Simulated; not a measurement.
# Changed inputs in constrained RPA: FeSe2 (1T sheet), part 2 of 2

What does U in FeSe2 (1T sheet) depend on besides the window?

Constrained RPA on PBE, plane waves, PAW.

So far. Step 4 (Changed: accuracy high): On the Fe t2g shell, screening brings the on-site interaction from 21.3 eV down to U = 3.82 eV. Step 5 (Changed: smooth pair densities): On the Fe t2g shell, screening brings the on-site interaction from 21.3 eV down to U = 3.87 eV.

## (7) Changed: strain +3%

The cell differs from the one that the last finished run ended in (a 3.345 → 3.445 Å, b 3.345 → 3.445 Å).

input.yaml

```yaml
crystal:
  lattice:
    - [0.0, -2.4362017217, 2.4362017217]
    - [2.4362017217, 0.0, -2.4362017217]
    - [17.15388013, 17.15388013, 17.15388013]
  atoms:
    - { symbol: Fe, position: [0.0, 0.0, 0.318997104] }
    - { symbol: Se, position: [0.3333333333, 0.6666666667, 0.3660360886] }
    - { symbol: Se, position: [0.6666666667, 0.3333333333, 0.2719581195] }
  periodic: [true, true, false]
kpoints:
  mp_grid: { grid: [12, 12, 1] }
hamiltonian:
  xc: pbe
scf:
  occupations: { method: gaussian, width: 0.08 }
  n_extra_bands: 19
  max_iter: 150
  lower_state_search: "off"
output:
  crpa:
    kmesh: [6, 6, 1]
    target_bands: [v8, c1]
    projections:
      - { species: Fe, l: d, shell: 3, orbitals: [dxz, dyz, dxy] }
      - { species: Se, l: p, shell: 4 }
  local_orbitals:
    kmesh: [12, 12, 1]
    orbitals:
      - { species: Fe, l: d, shell: 3, orbitals: [dxz, dyz, dxy] }
      - { species: Se, l: p, shell: 4 }
    window: { bands: [v8, c1] }
    seedname: lo
```

Run with:

```console
$ dft run input.yaml --threads 8 --pin off --max-ram 14745MiB --backend cpu --events-out ev --progress --plain --runs-dir out
```

Numbers of over 12 decimals in the logs are rounded to 6 here.

The program printed:

```text
[...]
Crystal: 3 atoms, lattice volume = 305.429 Å³
Basis set: ecut = 420 eV, 5943 PW (Γ)
Bands: 43, of which v1, the nominal top of the filled ones, is band 24 counted from 1 (23 counted from 0)
Symmetry: 12 space group operations
[...]
k-points: 19 of 144
[...]
screened: U = 3.1652 eV, U' = 2.3275 eV, J = 0.2752 eV
      screened, to within: U = 4.1e-3 eV, U' = 4.1e-3 eV, J = 4.6e-4 eV
      bare: V = 10.6392 eV, V' = 8.7869 eV, J = 0.4600 eV
    Site 2, 4P, 3 of 3 p orbitals (Wannier functions 7, 8, 9; wannier90's mr 1, 2, 3):
      screened: U = 3.1652 eV, U' = 2.3275 eV, J = 0.2752 eV
      screened, to within: U = 4.1e-3 eV, U' = 4.1e-3 eV, J = 4.6e-4 eV
      bare: V = 10.6392 eV, V' = 8.7869 eV, J = 0.4600 eV
[...]
[key lines of the parts left out:]
SCF converged after 8 iterations
Free energy (F): -15419.035646 eV
Fermi energy:    -5.237669 eV
```

The job ended after 5.2 min (8 threads of Arm Neoverse V2, shared host; peak memory 2.9 GiB; 40 min of CPU time).

Numbers from this step:

* U: 3.738 eV
* U prime (inter-orbital): 2.572 eV
* J: 0.5732 eV
* bare V: 21.45 eV
* bare J: 0.7814 eV
* stated bound on U: 0.005826 eV
* U over bare V: 0.1743
* electrons in the window: 16
* head of the constrained inverse dielectric matrix: 0.5524
* least eigenvalue of the projection's overlap: 0.2931
* target functions: 9
* bands in the sums: 50
* r.m.s. miss of the model bands: 0.001617 eV
* width of the target bands: 6.255 eV
* weight of the projected orbitals in the window: 0.9575

On the Fe t2g shell, screening brings the on-site interaction from 21.4 eV down to U = 3.74 eV.

## (8) Changed: potentials

Edit input.yaml of step 7 so:

```diff
@@ -2,4 +2,4 @@
   lattice:
-    - [0.0, -2.4362017217, 2.4362017217]
-    - [2.4362017217, 0.0, -2.4362017217]
+    - [0.0, -2.36524439, 2.36524439]
+    - [2.36524439, 0.0, -2.36524439]
     - [17.15388013, 17.15388013, 17.15388013]
@@ -14,2 +14,3 @@
   xc: pbe
+  pseudopotentials: { kind: paw, source: dft }
 scf:
@@ -26,8 +27 @@
       - { species: Se, l: p, shell: 4 }
-  local_orbitals:
-    kmesh: [12, 12, 1]
-    orbitals:
-      - { species: Fe, l: d, shell: 3, orbitals: [dxz, dyz, dxy] }
-      - { species: Se, l: p, shell: 4 }
-    window: { bands: [v8, c1] }
-    seedname: lo
```

The program printed:

```text
[...]
Crystal: 3 atoms, lattice volume = 287.896 Å³
Basis set: ecut = 844 eV, 15915 PW (Γ)
Bands: 43, of which v1, the nominal top of the filled ones, is band 24 counted from 1 (23 counted from 0)
Symmetry: 12 space group operations
[...]
k-points: 19 of 144
[...]
screened: U = 3.2459 eV, U' = 2.4042 eV, J = 0.2818 eV
      screened, to within: U = 5.2e-3 eV, U' = 5.2e-3 eV, J = 5.1e-4 eV
      bare: V = 10.7165 eV, V' = 8.8760 eV, J = 0.4703 eV
    Site 2, 4P, 3 of 3 p orbitals (Wannier functions 7, 8, 9; wannier90's mr 1, 2, 3):
      screened: U = 3.2459 eV, U' = 2.4042 eV, J = 0.2818 eV
      screened, to within: U = 5.2e-3 eV, U' = 5.2e-3 eV, J = 5.1e-4 eV
      bare: V = 10.7165 eV, V' = 8.8760 eV, J = 0.4703 eV
[...]
[key lines of the parts left out:]
SCF converged after 9 iterations
Free energy (F): -15421.567465 eV
Fermi energy:    -5.109455 eV
```

It took 13 min on 8 threads; peak memory 6.1 GiB; 1.7 h of CPU time.

Numbers from this step:

```
U                                                 : 3.821 eV
U prime (inter-orbital)                           : 2.661 eV
J                                                 : 0.5704 eV
bare V                                            : 21.37 eV
bare J                                            : 0.7776 eV
stated bound on U                                 : 0.006412 eV
U over bare V                                     : 0.1788
electrons in the window                           : 16.00
head of the constrained inverse dielectric matrix : 0.5582
least eigenvalue of the projection's overlap      : 0.2994
target functions                                  : 9
bands in the sums                                 : 50
width of the target bands                         : 6.901 eV
weight of the projected orbitals in the window    : 0.9555
```

On the Fe t2g shell, screening brings the on-site interaction from 21.4 eV down to U = 3.82 eV.

## (9) Side by side

Times are wall times on 8 threads of Arm Neoverse V2, shared host, good to a factor of about two.

```
                  run  bare V (eV)  U (eV)  J (eV)  bound on U (eV)  width (eV)     time
        target window        21.34   3.824   0.571           0.0067        6.90  4.6 min
           3×3×1 mesh        21.42   4.083   0.575           0.0075        6.90     44 s
        accuracy high        21.34   3.824   0.571           0.0009        6.90  6.5 min
smooth pair densities        21.34   3.875   0.602           0.0079        6.90  3.9 min
           strain +3%        21.45   3.738   0.573           0.0058        6.25  5.2 min
           potentials        21.37   3.821   0.570           0.0064        6.90   13 min
```

## (10) Results

| Property | Result |
| --- | --- |
| target window | U 3.82 eV, J 0.57 eV |
| 3×3×1 mesh | U 4.08 eV, J 0.58 eV |
| accuracy high | U 3.82 eV, J 0.57 eV |
| smooth pair densities | U 3.87 eV, J 0.60 eV |
| strain +3% | U 3.74 eV, J 0.57 eV |
| potentials | U 3.82 eV, J 0.57 eV |

What this shows: 3×3×1 mesh moves U by +0.26 eV at 0.16 times the time. Accuracy high moves U by +0.0005 eV (within the solver's bounds, for the mean over orbitals). Smooth pair densities moves U by +0.05 eV. Strain +3% moves U by −0.09 eV. Potentials moves U by −0.002 eV (within the solver's bounds, for the mean over orbitals) at 2.9 times the time. The printed bound covers the solver alone, not the mesh, and no denser mesh than the base was run. The parent state is non-magnetic and the interaction static (zero frequency); U depends on the window and the orbitals, so it belongs to this model alone. A window that holds the anion p bands defines a model with explicit ligands; its U belongs to that model and is not the U of DFT+U.

[Paths, hosts, dates, memory and timing lines, banners, echoed tables and standing remarks are left out of the program output.]

[Logs are printed without paths, hosts, clocks, repeated set-up lines and the standing remarks that a program may print on its own settings, such as how far it seeks lower states.]

[Runs of the session that timed out or met a known fault of the program may be left out.]

[Hosts, paths, dates, database ids (printed as entryN), source tags and the programs' standing remarks are cut or masked in the printed files.]
